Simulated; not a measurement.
# Simulated STM of Pt(111)-(√3×√3)R30°-C, hcp site, part 3 of 3

Aim: Tersoff-Hamann images and vacuum spectra of Pt(111)-(√3×√3)R30°-C, hcp site.

Plane-wave DFT, PBE, built-in PAW (the session's first sound run).

So far. Step 2 (Relaxation): The work function of the upper face is 5.75 eV. Step 3 (Images and spectra): Over the biases and setpoints the corrugation runs from 0.34 to 0.72 Å.

### Step 4. Varying the input

Level of this step: plane-wave DFT, PBE, built-in PAW; Tersoff-Hamann images.

A run with a changed input: it repeats the earlier run that gave the images with kpoints.mp_grid.grid from [18, 18, 1] to [4, 4, 1]; its output block differs too.

Input file input.yaml:

```yaml
crystal:
  lattice:
    - [4.8009998959, 0.0, 0.0]
    - [2.4004999479, 4.1577878734, 0.0]
    - [0.0, 0.0, 25.243292953]
  atoms:
    - { symbol: Pt, position: [-1.7e-09, 0.0, 0.3367231057] }
    - { symbol: Pt, position: [0.333333335, 0.3333333317, 0.3367231057] }
    - { symbol: Pt, position: [0.6666666667, 0.6666666683, 0.3367231057] }
    - { symbol: Pt, position: [0.0, 0.6666666667, 0.4263791208] }
    - { symbol: Pt, position: [0.3333333333, 0.0, 0.4263791208] }
    - { symbol: Pt, position: [0.6666666667, 0.3333333333, 0.4263791208] }
    - { symbol: Pt, position: [0.0, 0.3333333333, 0.5199472668] }
    - { symbol: Pt, position: [0.3333333333, 0.6666666667, 0.5199472668] }
    - { symbol: Pt, position: [0.6666666667, 0.0, 0.5164085457] }
    - { symbol: Pt, position: [0.0044022117, 0.0, 0.6142825117] }
    - { symbol: Pt, position: [0.3289311216, 0.337735545, 0.6142825117] }
    - { symbol: Pt, position: [0.6666666667, 0.662264455, 0.6142825117] }
    - { symbol: C, position: [0.6666666667, 1.0, 0.6551550821] }
kpoints:
  mp_grid: { grid: [4, 4, 1] }
hamiltonian:
  xc: pbe
scf:
  occupations: { method: fermi_dirac, width: 0.05 }
  convergence: { dr2_threshold: 1.0e-09 }
  n_extra_bands: 26
efield:
  axis: 3
  dipole_correction: true
  ramp_position: 0.97
  ramp_width: 0.06
output:
  band_densities: [{ e_range: [-0.5, 0] }, { e_range: [0, 0.5] }]
  write_potential: true
  write_density: true
  volumetric_format: npy
```

The run is started by

```
$ dft run input.yaml --threads 4 --pin off --max-ram 6144MiB --backend cpu --events-out ev --progress --plain --runs-dir out
```

Numbers of over 12 decimals in the logs are rounded to 6 here.

What it wrote:

```text
[...]
Crystal: 13 atoms, lattice volume = 503.895 Å³
Basis set: ecut = 420 eV, 9757 PW (Γ)
Bands: 136, of which v1, the nominal top of the filled ones, is band 110 counted from 1 (109 counted from 0)
Symmetry: 6 space group operations
[...]
k-points: 4 of 16 (time reversal used)
[...]
SCF iter   1: F=—  HF=-150522.674015 eV  |F-HF|=—  |Δ(HF+E_count)|=         —  Δρ=9.86e-3  dr2=2.59e0  ethr=1.77e-3  p=-0.056 e·Å  D=-2.01e-2 V/Å  ΔV_dip=0.51 eV  dr2_dipole=1.46e-1  V_vac-E_F(+/−)=5.72/5.21 eV  ⟨swp⟩=7.5  Hψ=2323  notcnv=0  defer=26
[...]
SCF iter  13: F=-150522.567586 eV  HF=-150522.567586 eV  |F-HF|=1.75e-10  |Δ(HF+E_count)|=   5.82e-9  Δρ=1.35e-7  dr2=1.49e-10  ethr=1.00e-12  p=-0.008 e·Å  D=-2.82e-3 V/Å  ΔV_dip=0.07 eV  dr2_dipole=4.80e-13  V_vac-E_F(+/−)=5.75/5.68 eV  ⟨swp⟩=13.5  Hψ=2092  notcnv=0
SCF 1 converged in 13 iterations: F = -150522.567586 eV  dr2 = 1.49e-10
[...]
SCF converged after 13 iterations
Free energy (F): -150522.567586 eV
[...]
Internal energy: -150522.420042 eV  (E = F + TS)
E sigma→0 (E₀):  -150522.493814 eV
Entropy (-TS):   -0.147544 eV (-11.350 meV/atom)
Fermi energy:    4.946974 eV
Dipole field:    D = -0.002819 V/Å  (p = -0.007850 e·Å, saw-weighted, corrected)
Work function:   Φ+ = 5.7510 eV   Φ− = 5.6798 eV
[...]
--- Band table (eV) ---
  k-point 0: bands = [... 106 lower, 4.5449, 4.5453, 4.6489, 4.6489, 4.8377, 4.8377, 4.9912, 6.2700, ... 22 higher]
  k-point 1: bands = [... 106 lower, 4.6175, 4.6507, 4.7998, 5.0222, 5.1064, 5.1827, 5.7079, 6.5601, ... 22 higher]
  k-point 2: bands = [... 106 lower, 4.6270, 4.6789, 4.7684, 4.8795, 5.1270, 5.2601, 5.3018, 5.5199, ... 22 higher]
  k-point 3: bands = [... 106 lower, 4.5410, 4.6068, 4.8668, 4.8720, 4.9524, 4.9568, 5.1751, 5.3785, ... 22 higher]
--- Band densities, each state counted as filled ---
  window                                       electrons  max residual (eV)  cut levels
  e_range: [-0.5, 0]                           10.375000             2.6e-6           0
  e_range: [0, 0.5]                             6.500000             2.7e-5           0
```

Wall time 23 s (4 threads of Arm Neoverse N1, shared host); peak memory 1.3 GiB.

| quantity | this run | earlier run | difference |
| --- | --- | --- | --- |
| work function, upper face (eV) | 5.751 | 5.754 | -0.0028 |
| work function, lower face (eV) | 5.680 | 5.722 | -0.042 |
| dipole along the normal (e·Å) | -0.007850 | -0.003530 | -0.0043 |
| decay constant at -0.5 V (Å⁻¹) | 1.414 | 1.397 | 0.017 |
| corrugation at -0.5 V, setpoint from 3 Å (Å) | 0.6397 | 0.7218 | -0.082 |
| decay constant at +0.5 V (Å⁻¹) | 1.359 | 1.393 | -0.035 |
| corrugation at +0.5 V, setpoint from 3 Å (Å) | 0.7947 | 0.6278 | 0.17 |

What moves beyond 0.01 in its unit (for the dipole 0.5 % and 5e-5 e·Å, for corrugations under 0.1 Å a tenth of their size): dipole along the normal (-0.00432 e·Å), corrugation at +0.5 V, setpoint from 3 Å (+0.167 Å), corrugation at -0.5 V, setpoint from 3 Å (-0.0821 Å), work function, lower face (-0.0419 eV) and decay constant at +0.5 V (-0.0347 Å⁻¹), among others.

The change shows in the results, which are not taken further.

### Step 5. Summary of results

| Property | Result |
| --- | --- |
| work function | 5.75 eV |
| filled states, sample bias -0.1 V, setpoint the mean density at 3 Å | corrugation 0.60 Å, highest over C |
| filled states, sample bias -0.1 V, setpoint the mean density at 4.5 Å | corrugation 0.37 Å, highest over C |
| filled states, sample bias -0.5 V, setpoint the mean density at 3 Å | corrugation 0.72 Å, highest over C |
| filled states, sample bias -0.5 V, setpoint the mean density at 4.5 Å | corrugation 0.43 Å, highest over C |
| filled states, sample bias -1 V, setpoint the mean density at 3 Å | corrugation 0.64 Å, highest over C |
| filled states, sample bias -1 V, setpoint the mean density at 4.5 Å | corrugation 0.39 Å, highest over C |
| empty states, sample bias +0.1 V, setpoint the mean density at 3 Å | corrugation 0.69 Å, highest over C |
| empty states, sample bias +0.1 V, setpoint the mean density at 4.5 Å | corrugation 0.34 Å, highest over C |
| empty states, sample bias +0.5 V, setpoint the mean density at 3 Å | corrugation 0.63 Å, highest over C |
| empty states, sample bias +0.5 V, setpoint the mean density at 4.5 Å | corrugation 0.39 Å, highest over C |
| empty states, sample bias +1 V, setpoint the mean density at 3 Å | corrugation 0.62 Å, highest over C |
| empty states, sample bias +1 V, setpoint the mean density at 4.5 Å | corrugation 0.38 Å, highest over C |

What this shows: The bright spots lie over C in the filled states and over C in the empty states, with corrugations from 0.34 to 0.72 Å. Between 3 and 5 Å the density falls as exp(−2κz) with κ from 1.33 to 1.41 Å⁻¹, so the current drops by a factor of 14 to 17 per ångström. Windows of 0.1 eV or less hold few states of the mesh, so their images are sensitive to sampling. The Tersoff-Hamann model takes an s-wave tip and leaves out forces between tip and sample. The in-plane cell was held at the value typed in, not relaxed. Spin-orbit coupling is left out, which matters for the bands of elements this heavy.

[Logs are printed without paths, hosts, clocks, repeated set-up lines and the standing remarks that a program may print on its own settings, such as how far it seeks lower states.]

[Hosts, paths, dates, database ids (printed as entryN), source tags and the programs' standing remarks are cut or masked in the printed files.]
